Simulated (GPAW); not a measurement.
## Work function of CO/Ru(0001) at several levels

How far do functional and basis move the work function of CO/Ru(0001)?

Program: GPAW 26.7.0. Level of theory: GPAW, PAW setups; slab in vacuum, relaxation, in the first sound run; inputs show where later runs differ. Results are calculated unless marked as measured.

## Step 1: Starting point

The cell holds 6 atoms: 4 Ru, 1 C and 1 O. Its edges and angles: a = 2.700 Å, b = 2.700 Å, c = 23.338 Å, α = 90.0°, β = 90.0°, γ = 60.0°. Vacuum lies along c.

## Step 2: Relaxing the atoms

The atoms are relaxed first, since the surface dipole, and with it the work function, follows the positions of the outer layers. The lowest 2 atoms are held at bulk positions and keep their forces.

Input file run.py:

```python
import json
import numpy as np
from ase import Atoms
from ase.constraints import FixAtoms
from ase.optimize import BFGS
from gpaw import GPAW, PW

slab = Atoms(
    ['Ru', 'Ru', 'Ru', 'Ru', 'C', 'O'],
    positions=[
        [2.70000, 1.55885, 7.00000],
        [0.00000, 0.00000, 9.13840],
        [2.70000, 1.55885, 11.27680],
        [0.00000, 0.00000, 13.41520],
        [1.35000, 0.00000, 15.17756],
        [1.35000, 0.00000, 16.33756]],
    cell=[[2.7, 0.0, 0.0], [1.35, 2.33827, 0.0], [0.0, 0.0, 23.33756]],
    pbc=[True, True, False])

slab.calc = GPAW(mode=PW(500), xc='PBE', kpts={'size': (13, 13, 1), 'gamma': True},
                 occupations={'name': 'fermi-dirac', 'width': 0.1}, nbands='160%',
                 convergence={'density': 1e-05}, maxiter=200,
                 poissonsolver={'dipolelayer': 'xy'},
                 symmetry={'tolerance': 1e-3, 'extra_ids': [1, 1, 0, 0, 0, 0]}, txt='slab.txt')
result = {}
slab.set_constraint(FixAtoms([0, 1]))
path = []
opt = BFGS(slab, maxstep=0.2)
opt.attach(lambda: path.append((slab.get_potential_energy(), slab.positions.tolist(), slab.get_forces().tolist())))
result['relaxed'] = bool(opt.run(fmax=0.03, steps=40))
result['path'] = path
energy = slab.get_potential_energy()
fermi = slab.calc.get_fermi_level()
v = slab.calc.get_electrostatic_potential().mean((0, 1)) - fermi
n = slab.calc.get_pseudo_density().mean((0, 1))
L = slab.cell[2, 2]
z = np.arange(len(v)) * L / len(v)
low, high = slab.positions[:, 2].min(), slab.positions[:, 2].max()
below, above = np.interp([low - 4.8, high + 4.8], z, v)
slopes = [np.interp(x, z, np.gradient(v, z)) for x in (low - 4.8, high + 4.8)]
eps = np.array([[slab.calc.get_eigenvalues(k, s) for k in range(len(slab.calc.get_ibz_k_points()))]
                for s in range(slab.calc.get_number_of_spins())]) - fermi
top, bottom = eps[eps < 0].max(), eps[eps > 0].min()
dipole = slab.get_dipole_moment()[2]
print(f'energy {energy:.4f} eV, Fermi level {fermi:.4f} eV, dipole {dipole:.5f} e A')
print(f'potential 4.8 A off the faces, from the Fermi level: lower {below:.4f} eV, upper {above:.4f} eV')
print(f'slope of the potential there: lower {slopes[0]:.5f}, upper {slopes[1]:.5f} eV/A')
print(f'nearest levels on the mesh: {top:.4f} and {bottom:.4f} eV')
print('magnetic moment', round(slab.get_magnetic_moment(), 3))
result.update(energy=energy, fermi=fermi, dipole=dipole, below=below, above=above, slopes=slopes, edges=[top, bottom],
              z=z.tolist(), v=v.tolist(), n=n.tolist(), positions=slab.positions.tolist(),
              forces=slab.get_forces(apply_constraint=False).tolist(), moments=slab.get_magnetic_moments().tolist())
json.dump(result, open('result.json', 'w'))
```

On the command line:

```
OMP_NUM_THREADS=1 OPENBLAS_NUM_THREADS=1 python run.py
```

What it wrote:

```text
Step          Energy          fmax
BFGS:    0      -51.397055        2.030073
BFGS:    1      -51.460135        2.551295
BFGS:    2      -51.581658        1.434859
BFGS:    3      -51.597208        0.262068
BFGS:    4      -51.598874        0.188136
BFGS:    5      -51.602725        0.186152
BFGS:    6      -51.604936        0.152383
BFGS:    7      -51.606204        0.199643
BFGS:    8      -51.607580        0.203603
BFGS:    9      -51.609543        0.168057
BFGS:   10      -51.611696        0.142366
BFGS:   11      -51.612638        0.077200
BFGS:   12      -51.612895        0.065217
BFGS:   13      -51.613005        0.048302
BFGS:   14      -51.613102        0.026916
energy -51.5481 eV, Fermi level 2.3020 eV, dipole -0.08330 e A
potential 4.8 A off the faces, from the Fermi level: lower 5.0178 eV, upper 7.3921 eV
slope of the potential there: lower -0.00230, upper 0.00021 eV/A
nearest levels on the mesh: -0.0132 and 0.0069 eV
magnetic moment 0.0
```

Elapsed: 85 min, on 1 thread of Arm Neoverse V1, shared host; peak memory 0.41 GiB.

This run has no spin polarisation, although Ru can carry a moment.

Relaxation path:

| step | energy less that of the first step (eV) | largest force (eV/Å) |
| --- | --- | --- |
| 1 | 0.0000 | 2.0301 |
| 2 | -0.0636 | 2.5513 |
| 3 | -0.1852 | 1.4349 |
| 4 | -0.2007 | 0.2621 |
| 5 | -0.2023 | 0.1881 |
| 6 | -0.2061 | 0.1862 |
| 7 | -0.2082 | 0.1524 |
| 8 | -0.2095 | 0.1996 |
| 9 | -0.2110 | 0.2036 |
| 10 | -0.2133 | 0.1681 |
| 11 | -0.2159 | 0.1424 |
| 12 | -0.2172 | 0.0772 |
| 13 | -0.2175 | 0.0652 |
| 14 | -0.2176 | 0.0483 |
| 15 | -0.2177 | 0.0269 |

The atoms that moved most (Å):

| atom | dx | dy | dz | length |
| --- | --- | --- | --- | --- |
| C5 | 0.000 | 0.021 | -0.128 | 0.129 |
| O6 | 0.000 | -0.001 | -0.119 | 0.119 |
| Ru4 | 0.000 | 0.050 | 0.063 | 0.080 |
| Ru3 | 0.000 | 0.007 | -0.022 | 0.023 |

The relaxed structure:

```xyz
6
Lattice="2.7000 0.0000 0.0000 1.3500 2.3383 0.0000 0.0000 0.0000 23.3376" Properties=species:S:1:pos:R:3
Ru    2.7000    1.5589    7.0000
Ru    0.0000    0.0000    9.1384
Ru    2.7000    1.5662   11.2547
Ru    0.0000    0.0496   13.4778
C     1.3500    0.0210   15.0500
O     1.3500   -0.0012   16.2184
```

Numbers from this step:

| Quantity | Value |
| --- | --- |
| dipole along the normal | -0.08330 e·Å |
| levels nearest the Fermi level on the mesh | -0.01319, 0.006894 eV from the Fermi level |
| upper work function | 7.392 eV |
| lower work function | 5.018 eV |

The electrostatic potential energy of an electron (without an applied field's), less the Fermi level, planar mean oscillates, so the rows of the table below give means over windows of 2.1 Å about each position, cut where the curve ends. Its maxima inside the range that stand out by 2 % of the span (Å: eV): 8.0: -1.88, 10.2: -2.24, 12.4: -1.24, 14.5: -3.86, 15.7: -1.49, 20.0: 7.39. Its minima: 7.0: -28.0, 9.1: -28.5, 11.3: -28.1, 13.4: -28.4, 15.0: -14.2, 16.2: -10.7.

Electrostatic potential energy of an electron (without an applied field's), less the Fermi level, planar mean against z; means over each step:

z (Å), electrostatic potential energy of an electron (without an applied field's), less the Fermi level, planar mean (eV) and a bar from the least value:
```
     1.05        5.1 ###########################
     3.15        5.0 ###########################
     5.25        3.0 ########################
     7.35      -13.4 #
     9.45      -13.9 
    11.55      -13.4 #
    13.65      -14.2 
    15.75       -6.3 ###########
    17.85        7.0 ##############################
    19.95        7.4 ##############################
    22.05        7.4 ##############################
```

The pseudo valence density, planar mean oscillates, so the rows of the table below give means over windows of 2.24 Å about each position, cut where the curve ends. Its maxima inside the range that stand out by 2 % of the span (Å: e/Å³): 6.9: 2.57, 9.1: 2.68, 11.2: 2.64, 13.4: 2.66, 16.2: 1.06. Its minima: 8.0: 0.375, 10.3: 0.388, 12.3: 0.326, 15.1: 0.476.

Pseudo valence density, planar mean against z; means over each step:

| z (Å) | pseudo valence density, planar mean (e/Å³) |
| --- | --- |
| 1.12 | 0 |
| 3.36 | 6.8e-4 |
| 5.60 | 0.276 |
| 7.84 | 1.22 |
| 10.08 | 1.27 |
| 12.32 | 1.15 |
| 14.56 | 0.890 |
| 16.80 | 0.425 |
| 19.04 | 3.0e-4 |
| 21.28 | 0 |

The relaxation lowered the energy of the cell by 0.218 eV (energies extrapolated to zero smearing; the optimiser's log prints free energies). The largest force left on a free atom is 0.027 eV/Å.

## Step 3: The slab's potential

The work function is the vacuum plateau of the electrostatic potential less the Fermi level; a dipole layer lets the two faces have plateaus of their own.

This step: GPAW, PAW setups; slab in vacuum (GPAW 26.7.0).

Changes to run.py since step 2:

```diff
@@ -3,4 +3,2 @@
 from ase import Atoms
-from ase.constraints import FixAtoms
-from ase.optimize import BFGS
 from gpaw import GPAW, PW
@@ -12,6 +10,6 @@
         [0.00000, 0.00000, 9.13840],
-        [2.70000, 1.55885, 11.27680],
-        [0.00000, 0.00000, 13.41520],
-        [1.35000, 0.00000, 15.17756],
-        [1.35000, 0.00000, 16.33756]],
+        [2.70000, 1.56624, 11.25471],
+        [0.00000, 0.04959, 13.47784],
+        [1.35000, 0.02100, 15.04997],
+        [1.35000, -0.00125, 16.21841]],
     cell=[[2.7, 0.0, 0.0], [1.35, 2.33827, 0.0], [0.0, 0.0, 23.33756]],
@@ -23,10 +21,4 @@
                  poissonsolver={'dipolelayer': 'xy'},
-                 symmetry={'tolerance': 1e-3, 'extra_ids': [1, 1, 0, 0, 0, 0]}, txt='slab.txt')
+                 symmetry={'tolerance': 1e-3}, txt='slab.txt')
 result = {}
-slab.set_constraint(FixAtoms([0, 1]))
-path = []
-opt = BFGS(slab, maxstep=0.2)
-opt.attach(lambda: path.append((slab.get_potential_energy(), slab.positions.tolist(), slab.get_forces().tolist())))
-result['relaxed'] = bool(opt.run(fmax=0.03, steps=40))
-result['path'] = path
 energy = slab.get_potential_energy()
```

What it wrote:

```text
energy -51.5481 eV, Fermi level 2.3020 eV, dipole -0.08354 e A
potential 4.8 A off the faces, from the Fermi level: lower 5.0177 eV, upper 7.3919 eV
slope of the potential there: lower -0.00224, upper 0.00015 eV/A
nearest levels on the mesh: -0.0132 and 0.0069 eV
magnetic moment 0.0
```

The job ended after 7.3 min (1 thread; peak memory 0.4 GiB).

Numbers from this step:

```
dipole along the normal                    : -0.08354 e·Å
levels nearest the Fermi level on the mesh : -0.01319, 0.006877 eV from the Fermi level
```

The electrostatic potential energy of an electron (without an applied field's), less the Fermi level, planar mean by z:

| z (Å) | electrostatic potential energy of an electron (without an applied field's), less the Fermi level, planar mean (eV) |
| --- | --- |
| 0.0 | 6.21 |
| 0.5 | 5.02 |
| 1.0 | 5.02 |
| 1.5 | 5.02 |
| 2.0 | 5.02 |
| 2.5 | 5.02 |
| 3.0 | 5.01 |
| 3.5 | 5.01 |
| 4.0 | 4.98 |
| 4.5 | 4.90 |
| 5.0 | 4.61 |
| 5.5 | 3.59 |
| 6.0 | -0.0802 |
| 6.5 | -12.8 |
| 7.0 | -28.0 |
| 7.5 | -13.1 |
| 8.0 | -2.03 |
| 8.5 | -8.52 |
| 9.0 | -26.7 |
| 9.5 | -19.1 |
| 10.0 | -3.62 |
| 10.5 | -5.49 |
| 11.0 | -23.1 |
| 11.5 | -23.4 |
| 12.0 | -5.44 |
| 12.5 | -1.70 |
| 13.0 | -14.0 |
| 13.5 | -28.3 |
| 14.0 | -12.8 |
| 14.5 | -4.04 |
| 15.0 | -13.8 |
| 15.5 | -3.27 |
| 16.0 | -6.85 |
| 16.5 | -2.75 |
| 17.0 | 6.09 |
| 17.5 | 7.23 |
| 18.0 | 7.37 |
| 18.5 | 7.39 |
| 19.0 | 7.39 |
| 19.5 | 7.39 |
| 20.0 | 7.39 |
| 20.5 | 7.39 |
| 21.0 | 7.39 |
| 21.5 | 7.39 |
| 22.0 | 7.39 |
| 22.5 | 7.39 |
| 23.0 | 7.21 |

The pseudo valence density, planar mean oscillates, so the rows of the table below give means over windows of 2.24 Å about each position, cut where the curve ends. Its maxima inside the range that stand out by 2 % of the span (Å: e/Å³): 6.9: 2.57, 9.1: 2.68, 11.2: 2.64, 13.4: 2.66, 16.2: 1.06. Its minima: 8.0: 0.375, 10.3: 0.388, 12.3: 0.326, 15.1: 0.476.

Pseudo valence density, planar mean against z; means over each step:

| z (Å) | pseudo valence density, planar mean (e/Å³) |
| --- | --- |
| 1.12 | 0 |
| 3.36 | 6.8e-4 |
| 5.60 | 0.276 |
| 7.84 | 1.22 |
| 10.08 | 1.27 |
| 12.32 | 1.15 |
| 14.56 | 0.890 |
| 16.80 | 0.425 |
| 19.04 | 3.0e-4 |
| 21.28 | 0 |

Force by atom:

| atom | x (eV/Å) | y (eV/Å) | z (eV/Å) | size |
| --- | --- | --- | --- | --- |
| Ru1 | 0.000 | 0.031 | 0.564 | 0.565 |
| Ru2 | 0.000 | -0.075 | -0.537 | 0.542 |
| Ru3 | 0.000 | 0.019 | 0.013 | 0.023 |
| Ru4 | 0.000 | 0.004 | 0.027 | 0.027 |
| C5 | 0.000 | 0.002 | -0.020 | 0.021 |
| O6 | 0.000 | 0.018 | -0.011 | 0.021 |

The potential is flat to 0.002 eV/Å where it is read, so the vacuum is wide enough.

## Step 4: Self-consistent run: xc = "LDA"

The same geometry under LDA, to see how far the functional moves the levels against the vacuum.

Changes to run.py since step 3:

```diff
@@ -17,3 +17,3 @@
 
-slab.calc = GPAW(mode=PW(500), xc='PBE', kpts={'size': (13, 13, 1), 'gamma': True},
+slab.calc = GPAW(mode=PW(500), xc='LDA', kpts={'size': (13, 13, 1), 'gamma': True},
                  occupations={'name': 'fermi-dirac', 'width': 0.1}, nbands='160%',
```

What it wrote:

```text
energy -58.8978 eV, Fermi level 1.9727 eV, dipole -0.08427 e A
potential 4.8 A off the faces, from the Fermi level: lower 5.3767 eV, upper 7.7717 eV
slope of the potential there: lower -0.00209, upper 0.00016 eV/A
nearest levels on the mesh: -0.0082 and 0.0018 eV
magnetic moment 0.0
```

Wall time 6.8 min (1 thread); peak memory 0.4 GiB.

Numbers from this step:

```
dipole along the normal                    : -0.08427 e·Å
levels nearest the Fermi level on the mesh : -0.008250, 0.001824 eV from the Fermi level
upper work function                        : 7.772 eV
lower work function                        : 5.377 eV
```

The electrostatic potential energy of an electron (without an applied field's), less the Fermi level, planar mean oscillates, so the rows of the table below give means over windows of 2.1 Å about each position, cut where the curve ends. Its maxima inside the range that stand out by 2 % of the span (Å: eV): 8.0: -1.53, 10.2: -1.89, 12.4: -0.898, 14.5: -3.58, 15.7: -1.20, 19.6: 7.77. Its minima: 7.0: -27.8, 9.1: -28.3, 11.3: -27.9, 13.4: -28.1, 15.0: -13.9, 16.2: -10.4.

Electrostatic potential energy of an electron (without an applied field's), less the Fermi level, planar mean against z; means over each step:

z (Å), electrostatic potential energy of an electron (without an applied field's), less the Fermi level, planar mean (eV) and a bar from the least value:
```
     1.05        5.5 ###########################
     3.15        5.4 ###########################
     5.25        3.3 ########################
     7.35      -13.1 #
     9.45      -13.6 #
    11.55      -13.2 #
    13.65      -14.0 
    15.75       -6.0 ###########
    17.85        7.4 ##############################
    19.95        7.8 ##############################
    22.05        7.8 ##############################
```

The pseudo valence density, planar mean oscillates, so the rows of the table below give means over windows of 2.24 Å about each position, cut where the curve ends. Its maxima inside the range that stand out by 2 % of the span (Å: e/Å³): 6.9: 2.57, 9.1: 2.68, 11.2: 2.64, 13.4: 2.66, 16.2: 1.06. Its minima: 8.0: 0.377, 10.3: 0.390, 12.3: 0.327, 15.1: 0.478.

The pseudo valence density, planar mean by z; means over each step:

| z (Å) | pseudo valence density, planar mean (e/Å³) |
| --- | --- |
| 1.12 | 0 |
| 3.36 | 6.7e-4 |
| 5.60 | 0.276 |
| 7.84 | 1.22 |
| 10.08 | 1.27 |
| 12.32 | 1.15 |
| 14.56 | 0.890 |
| 16.80 | 0.424 |
| 19.04 | 2.9e-4 |
| 21.28 | 0 |

Force by atom:

| atom | x (eV/Å) | y (eV/Å) | z (eV/Å) | size |
| --- | --- | --- | --- | --- |
| Ru1 | 0.00 | 0.03 | 1.29 | 1.29 |
| Ru2 | 0.00 | -0.07 | -0.52 | 0.52 |
| Ru3 | 0.00 | 0.01 | -0.11 | 0.11 |
| Ru4 | 0.00 | 0.01 | 0.10 | 0.10 |
| C5 | 0.00 | -0.01 | 0.11 | 0.11 |
| O6 | 0.00 | 0.03 | -0.85 | 0.85 |

The upper face's work function is 7.772 eV, against 7.392 eV in the first plane-wave PBE run at this geometry.

## Step 5: Self-consistent run: xc = "vdW-DF2"

The same geometry under vdW-DF2, to see how far the functional moves the levels against the vacuum (the van der Waals functionals take revPBE setups).

Changes to run.py since step 4:

```diff
@@ -17,3 +17,3 @@
 
-slab.calc = GPAW(mode=PW(500), xc='LDA', kpts={'size': (13, 13, 1), 'gamma': True},
+slab.calc = GPAW(mode=PW(500), xc='vdW-DF2', kpts={'size': (13, 13, 1), 'gamma': True},
                  occupations={'name': 'fermi-dirac', 'width': 0.1}, nbands='160%',
```

What it wrote:

```text
energy -411.5596 eV, Fermi level 2.1393 eV, dipole -0.09036 e A
potential 4.8 A off the faces, from the Fermi level: lower 5.3358 eV, upper 7.9065 eV
slope of the potential there: lower -0.00393, upper 0.00024 eV/A
nearest levels on the mesh: -0.0324 and 0.0108 eV
magnetic moment 0.0
```

The job ended after 8.6 min (1 thread; peak memory 0.53 GiB).

Numbers from this step:

| Item | Value |
| --- | --- |
| dipole along the normal | -0.09036 e·Å |
| levels nearest the Fermi level on the mesh | -0.03243, 0.01083 eV from the Fermi level |
| upper work function | 7.906 eV |
| lower work function | 5.336 eV |

Table of electrostatic potential energy of an electron (without an applied field's), less the Fermi level, planar mean by z:

z (Å), electrostatic potential energy of an electron (without an applied field's), less the Fermi level, planar mean (eV) and a bar from the least value:
```
      0.0        6.6 #############################
      0.5        5.3 ############################
      1.0        5.3 ############################
      1.5        5.3 ############################
      2.0        5.3 ############################
      2.5        5.3 ############################
      3.0        5.3 ############################
      3.5        5.3 ############################
      4.0        5.3 ############################
      4.5        5.2 ############################
      5.0        4.8 ###########################
      5.5        3.7 ##########################
      6.0       -0.1 #######################
      6.5      -12.9 #############
      7.0      -28.0 
      7.5      -13.3 ############
      8.0       -2.4 #####################
      8.5       -8.8 ################
      9.0      -26.7 #
      9.5      -19.2 ########
     10.0       -4.0 ####################
     10.5       -5.8 ###################
     11.0      -23.2 ####
     11.5      -23.4 ####
     12.0       -5.7 ###################
     12.5       -2.1 ######################
     13.0      -14.2 ############
     13.5      -28.3 
     14.0      -13.0 #############
     14.5       -4.2 ####################
     15.0      -13.8 ############
     15.5       -3.3 #####################
     16.0       -6.6 ##################
     16.5       -2.4 #####################
     17.0        6.5 #############################
     17.5        7.7 ##############################
     18.0        7.9 ##############################
     18.5        7.9 ##############################
     19.0        7.9 ##############################
     19.5        7.9 ##############################
     20.0        7.9 ##############################
     20.5        7.9 ##############################
     21.0        7.9 ##############################
     21.5        7.9 ##############################
     22.0        7.9 ##############################
     22.5        7.9 ##############################
     23.0        7.7 ##############################
```

The upper face's work function is 7.906 eV, against 7.392 eV in the first plane-wave PBE run at this geometry.

## Step 6: Self-consistent run: xc = "revPBE"

The same geometry under revPBE, to see how far the functional moves the levels against the vacuum.

Changes to run.py since step 5:

```diff
@@ -17,3 +17,3 @@
 
-slab.calc = GPAW(mode=PW(500), xc='vdW-DF2', kpts={'size': (13, 13, 1), 'gamma': True},
+slab.calc = GPAW(mode=PW(500), xc='revPBE', kpts={'size': (13, 13, 1), 'gamma': True},
                  occupations={'name': 'fermi-dirac', 'width': 0.1}, nbands='160%',
```

What it wrote:

```text
energy -48.8871 eV, Fermi level 2.4056 eV, dipole -0.08346 e A
potential 4.8 A off the faces, from the Fermi level: lower 4.8751 eV, upper 7.2470 eV
slope of the potential there: lower -0.00233, upper 0.00015 eV/A
nearest levels on the mesh: -0.0152 and 0.0085 eV
magnetic moment 0.0
```

Wall time 7.2 min (1 thread); peak memory 0.4 GiB.

Numbers from this step:

- dipole along the normal: -0.08346 e·Å
- levels nearest the Fermi level on the mesh: -0.01525, 0.008490 eV from the Fermi level
- upper work function: 7.247 eV
- lower work function: 4.875 eV

The upper face's work function is 7.247 eV, against 7.392 eV in the first plane-wave PBE run at this geometry.

## Step 7: Self-consistent run: xc = "RPBE"

The same geometry under RPBE, to see how far the functional moves the levels against the vacuum.

Changes to run.py since step 6:

```diff
@@ -17,3 +17,3 @@
 
-slab.calc = GPAW(mode=PW(500), xc='revPBE', kpts={'size': (13, 13, 1), 'gamma': True},
+slab.calc = GPAW(mode=PW(500), xc='RPBE', kpts={'size': (13, 13, 1), 'gamma': True},
                  occupations={'name': 'fermi-dirac', 'width': 0.1}, nbands='160%',
```

What it wrote:

```text
energy -48.2498 eV, Fermi level 2.4253 eV, dipole -0.08401 e A
potential 4.8 A off the faces, from the Fermi level: lower 4.8505 eV, upper 7.2383 eV
slope of the potential there: lower -0.00236, upper 0.00015 eV/A
nearest levels on the mesh: -0.0160 and 0.0092 eV
magnetic moment 0.0
```

Run time: 7 min. Hardware: 1 thread; peak memory 0.4 GiB.

This step gave:

```
dipole along the normal                    : -0.08401 e·Å
levels nearest the Fermi level on the mesh : -0.01595, 0.009197 eV from the Fermi level
upper work function                        : 7.238 eV
lower work function                        : 4.850 eV
```

The upper face's work function is 7.238 eV, against 7.392 eV in the first plane-wave PBE run at this geometry.

(Continued in part 2 of 2.)

[Logs are printed without paths, hosts, clocks, repeated set-up lines and the standing remarks that a program may print on its own settings, such as how far it seeks lower states.]

[Hosts, paths, dates, database ids (printed as entryN), source tags and the programs' standing remarks are cut or masked in the printed files.]
